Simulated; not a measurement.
# The honeycomb AlN bilayer (AB) between two gates, part 2 of 2

Aim: screening and gap of the neutral honeycomb AlN bilayer (AB) between oppositely charged gates.

Plane-wave DFT, PBE-D3(BJ), built-in PAW (the session's first sound run).

So far, gap along the path (eV): step 3 (gated layer, displacement field 0, start network) 2.74; step 4 (displacement field 0.905 V/nm) 2.71; step 5 (displacement field 1.81 V/nm) 2.68; step 6 (displacement field 2.71 V/nm) 2.64.

### 7. Gated layer, displacement field 3.62 V/nm

File input.yaml:

```yaml
crystal:
  lattice:
    - [3.1339909017, 0.0, 0.0]
    - [-1.5669954509, 2.7141157361, 0.0]
    - [0.0, 0.0, 35.9339095347]
  atoms:
    - { symbol: "N", position: [0.6666666667, 0.3333333333, 0.4619591972] }
    - { symbol: Al, position: [0.3333333333, 0.6666666667, 0.4629490284] }
    - { symbol: "N", position: [0.0, 0.0, 0.5380408028] }
    - { symbol: Al, position: [0.6666666667, 0.3333333333, 0.5358320083] }
  periodic: [true, true, false]
  symmetry: { detect: true }
kpoints:
  mp_grid: { grid: [30, 30, 1] }
  band_path:
    path: [[0, 0, 0], [0.5, 0, 0], [0.33333333, 0.33333333, 0], [0, 0, 0]]
    npoints: 16
hamiltonian:
  xc: pbe
  dispersion: d3bj
scf:
  occupations: { method: fermi_dirac, width: 0.02585 }
  convergence: { dr2_threshold: 1.0e-10 }
output:
  forces: true
  eigenvalues: true
  dos: { projected: true, e_range: [-3, 3], de: 0.01 }
  write_potential: true
  write_density: true
  volumetric_format: npy
  elf: true
external_charges:
  - { charge: 0, barrier: 10, axis: 3, height: 22.834, sigma: 0.25 }
  - { charge: -0.017012, axis: 3, height: 24.334, sigma: 0.5 }
  - { charge: 0, barrier: 10, axis: 3, height: 13.1, sigma: 0.25 }
  - { charge: 0.017012, axis: 3, height: 11.6, sigma: 0.5 }
```

Launch:

```sh
$ dft run input.yaml --threads 2 --pin off --max-ram 4096MiB --backend cpu --events-out ev --progress --plain --runs-dir out
```

Run time: 65 s. Hardware: 2 threads of Arm Neoverse N1, shared host; peak memory 0.66 GiB; 2.1 min of CPU time.

Running mean over a fixed 2.5 Å (it still follows the layers) of the planar mean; beyond a gate it holds the 10 eV model barrier. The electron's electrostatic potential energy less the Fermi level by z:

```
z (Å)  electron's electrostatic potential energy less the Fermi level (eV)
    4                                                                 12.0
    5                                                                 12.0
    6                                                                 12.0
    7                                                                 12.0
    8                                                                 12.0
    9                                                                 12.0
   10                                                                 12.0
   11                                                                 12.0
   12                                                                 11.4
   13                                                                 7.90
   14                                                                 4.17
   15                                                                0.863
   16                                                                -4.48
   17                                                                -5.32
   18                                                                -4.23
   19                                                                -4.71
   20                                                                -3.08
   21                                                                 2.85
   22                                                                 6.57
   23                                                                 11.0
   24                                                                 15.0
   25                                                                 15.8
   26                                                                 15.8
   27                                                                 15.8
   28                                                                 15.8
   29                                                                 15.8
   30                                                                 15.8
   31                                                                 15.8
   32                                                                 15.8
```

The gap, the smaller of path and mesh, is 2.605 eV.

### 8. Gated layer, displacement field -1.81 V/nm

Changes to input.yaml since step 7:

```diff
@@ -33,4 +33,4 @@
   - { charge: 0, barrier: 10, axis: 3, height: 22.834, sigma: 0.25 }
-  - { charge: -0.017012, axis: 3, height: 24.334, sigma: 0.5 }
+  - { charge: 0.008506, axis: 3, height: 24.334, sigma: 0.5 }
   - { charge: 0, barrier: 10, axis: 3, height: 13.1, sigma: 0.25 }
-  - { charge: 0.017012, axis: 3, height: 11.6, sigma: 0.5 }
+  - { charge: -0.008506, axis: 3, height: 11.6, sigma: 0.5 }
```

The job ended after 73 s (2 threads; peak memory 0.65 GiB).

The density of states has structure finer than the step of the table below, so its rows give means over 0.2 eV, whole bins alone (the curve runs from -3 to 3 eV). Peaks (eV: height): -2.80: 5.97, -2.29: 3.64, -2.22: 2.50, -1.57: 8.27, -1.47: 11.5.

Table of density of states by energy, zero at the Fermi level of the run, which the smearing sets inside the gap; means over each step:

```
energy (eV)  density of states (states/eV a cell)
       -2.8                                  3.95
       -2.6                                  2.63
       -2.4                                  1.67
       -2.2                                  1.90
       -2.0                                 0.935
       -1.8                                  1.27
       -1.6                                  4.60
       -1.4                                  2.12
       -1.2                                     0
       -1.0                                     0
       -0.8                                     0
       -0.6                                     0
       -0.4                                     0
       -0.2                                     0
        0.0                                     0
        0.2                                     0
        0.4                                     0
        0.6                                     0
        0.8                                     0
        1.0                                     0
        1.2                                     0
        1.4                                 0.109
        1.6                                 0.172
        1.8                                 0.194
        2.0                                 0.220
        2.2                                 0.246
        2.4                                 0.275
        2.6                                 0.558
        2.8                                  1.09
```

The gap, the smaller of path and mesh, is 2.787 eV.

### 9. The series together

This step: plane-wave DFT, PBE-D3(BJ), built-in PAW; response to a displacement field between two gates.

The potential behind each gate is read from every run and counted from the uncharged case.

Numbers from this step:

```
electrostatic distance between the gates : 7.824 Å
geometric distance between the gates     : 12.73 Å
```

Electron's potential behind the upper gate less behind the lower, less the value without field. Table of step of the electron's potential energy between the gates by displacement field D/eps0:

```
displacement field D/eps0 (V/nm)  step of the electron's potential energy between the gates (eV)
                           -1.81                                                           -1.42
                            0.00                                                               0
                            0.90                                                           0.708
                            1.81                                                            1.42
                            2.71                                                            2.12
                            3.62                                                            2.83
```

The smaller of the gaps on the path and on the k-mesh, counted as 0 under 0.03 eV. The gap by displacement field D/eps0:

```
displacement field D/eps0 (V/nm)  gap (eV)
                           -1.81      2.79
                            0.00      2.74
                            0.90      2.71
                            1.81      2.68
                            2.71      2.64
                            3.62      2.60
```

By hand: 3.62 V/nm over the 12.73 Å between the sheets would give 4.61 V in vacuum; the run has 2.83 V, as over 7.82 Å.

### 10. Varying the input

This step: plane-wave DFT, PBE-D3(BJ), built-in PAW.

A run with a changed input: it repeats the earlier run at 0.905 V/nm with basis.ecutwfc to 300 eV.

input.yaml, the sections that differ from step 8:

```yaml
output:
  forces: true
  eigenvalues: true
  write_potential: true
  write_density: true
  volumetric_format: npy
external_charges:
  - { charge: 0, barrier: 10, axis: 3, height: 22.834, sigma: 0.25 }
  - { charge: -0.004253, axis: 3, height: 24.334, sigma: 0.5 }
  - { charge: 0, barrier: 10, axis: 3, height: 13.1, sigma: 0.25 }
  - { charge: 0.004253, axis: 3, height: 11.6, sigma: 0.5 }
basis:
  ecutwfc: "300 eV"
# crystal, kpoints, hamiltonian, scf: as in step 8
```

Elapsed: 43 s, on 2 threads; peak memory 0.46 GiB.

```
                                                                                quantity  this run  earlier run  difference
                                                                 gap along the path (eV)     2.680        2.707      -0.027
                                                 smallest direct gap along the path (eV)     3.350        3.366      -0.016
                                                                  gap on the k-mesh (eV)     2.680        2.708      -0.027
potential beyond the upper barrier and gate, less the barrier, from the Fermi level (eV)     4.731        4.713       0.018
```

What moves beyond 0.01 in its unit (for the dipole 0.5 % and 5e-5 e·Å): gap on the k-mesh (-0.0274 eV), gap along the path (-0.0272 eV), potential beyond the upper barrier and gate, less the barrier, from the Fermi level (+0.0182 eV) and smallest direct gap along the path (-0.0159 eV).

The change shows in the results, which are not taken further.

### 11. The same run with other settings

This step: plane-wave DFT, PBE-D3(BJ), built-in PAW, but for the change named below.

Another changed input: it repeats the earlier run at 0.905 V/nm with crystal.symmetry from detect: true to detect: false and hamiltonian.dispersion from d3bj to d3bjatm.

Changes to input.yaml since step 10:

```diff
@@ -11,3 +11,3 @@
   periodic: [true, true, false]
-  symmetry: { detect: true }
+  symmetry: { detect: false }
 kpoints:
@@ -19,3 +19,3 @@
   xc: pbe
-  dispersion: d3bj
+  dispersion: d3bjatm
 scf:
@@ -34,3 +34 @@
   - { charge: 0.004253, axis: 3, height: 11.6, sigma: 0.5 }
-basis:
-  ecutwfc: "300 eV"
```

Wall time 4.9 min (2 threads); peak memory 1.8 GiB; 9.7 min of CPU time.

This step gave:

* gap on the k-mesh: 2.708 eV
* gap along the path: 2.707 eV
* smallest direct gap along the path: 3.366 eV
* gap, the smaller of path and mesh: 2.707 eV
* potential beyond the upper barrier and gate, less the barrier, from the Fermi level: 4.713 eV

The electronic bands at the labelled points (eV, zero at the Fermi level of the run, which the smearing sets inside the gap):

```
  point  band 5  band 6  band 7  band 8  band 9  band 10  band 11  band 12
      Γ   -2.86   -2.55   -2.06   -2.06    1.30     3.47     5.14     6.03
halfway   -3.93   -3.28   -2.44   -1.85    2.96     4.00     5.08     6.64
      M   -3.65   -2.85   -2.76   -1.59    2.62     3.94     5.37     5.67
halfway   -4.57   -3.73   -2.61   -1.49    3.04     4.61     5.95     6.22
      K   -5.34   -4.88   -2.37   -1.41    3.26     5.41     5.68     6.69
halfway   -3.94   -3.60   -2.88   -1.70    3.40     4.20     4.97     7.01
      Γ   -2.86   -2.55   -2.06   -2.06    1.30     3.47     5.14     6.03
```

```
                                                                                quantity  this run  earlier run  difference
                                                                 gap along the path (eV)     2.707        2.707     -1.0e-6
                                                 smallest direct gap along the path (eV)     3.366        3.366     -1.1e-5
                                                                  gap on the k-mesh (eV)     2.708        2.708     -3.0e-6
potential beyond the upper barrier and gate, less the barrier, from the Fermi level (eV)     4.713        4.713           0
```

Nothing in the table moves by 0.01 in its unit.

### 12. Outcome

- gap with uncharged gates: 2.74 eV
- electrostatic distance between the gates: 7.82 Å
- geometric distance between the gates: 12.7 Å
- gap at 3.62 V/nm: 2.60 eV

What this shows: The gap goes from 2.74 to 2.60 eV at 3.6 V/nm. The layers screen the field: the voltage is that of a vacuum gap 4.9 Å narrower than the real distance. The gates are charged sheets behind model barriers, not atoms. Gaps are the smaller of those on the path and on the mesh; band edges between these points would make them smaller still.

[Logs are printed without paths, hosts, clocks, repeated set-up lines and the standing remarks that a program may print on its own settings, such as how far it seeks lower states.]

[Hosts, paths, dates, database ids (printed as entryN), source tags and the programs' standing remarks are cut or masked in the printed files.]

[Maps of the electrostatic potential energy from the program leave out the sawtooth potential of an applied field or a dipole correction, so their vacuum need not be flat; planar profiles and work functions include it.]
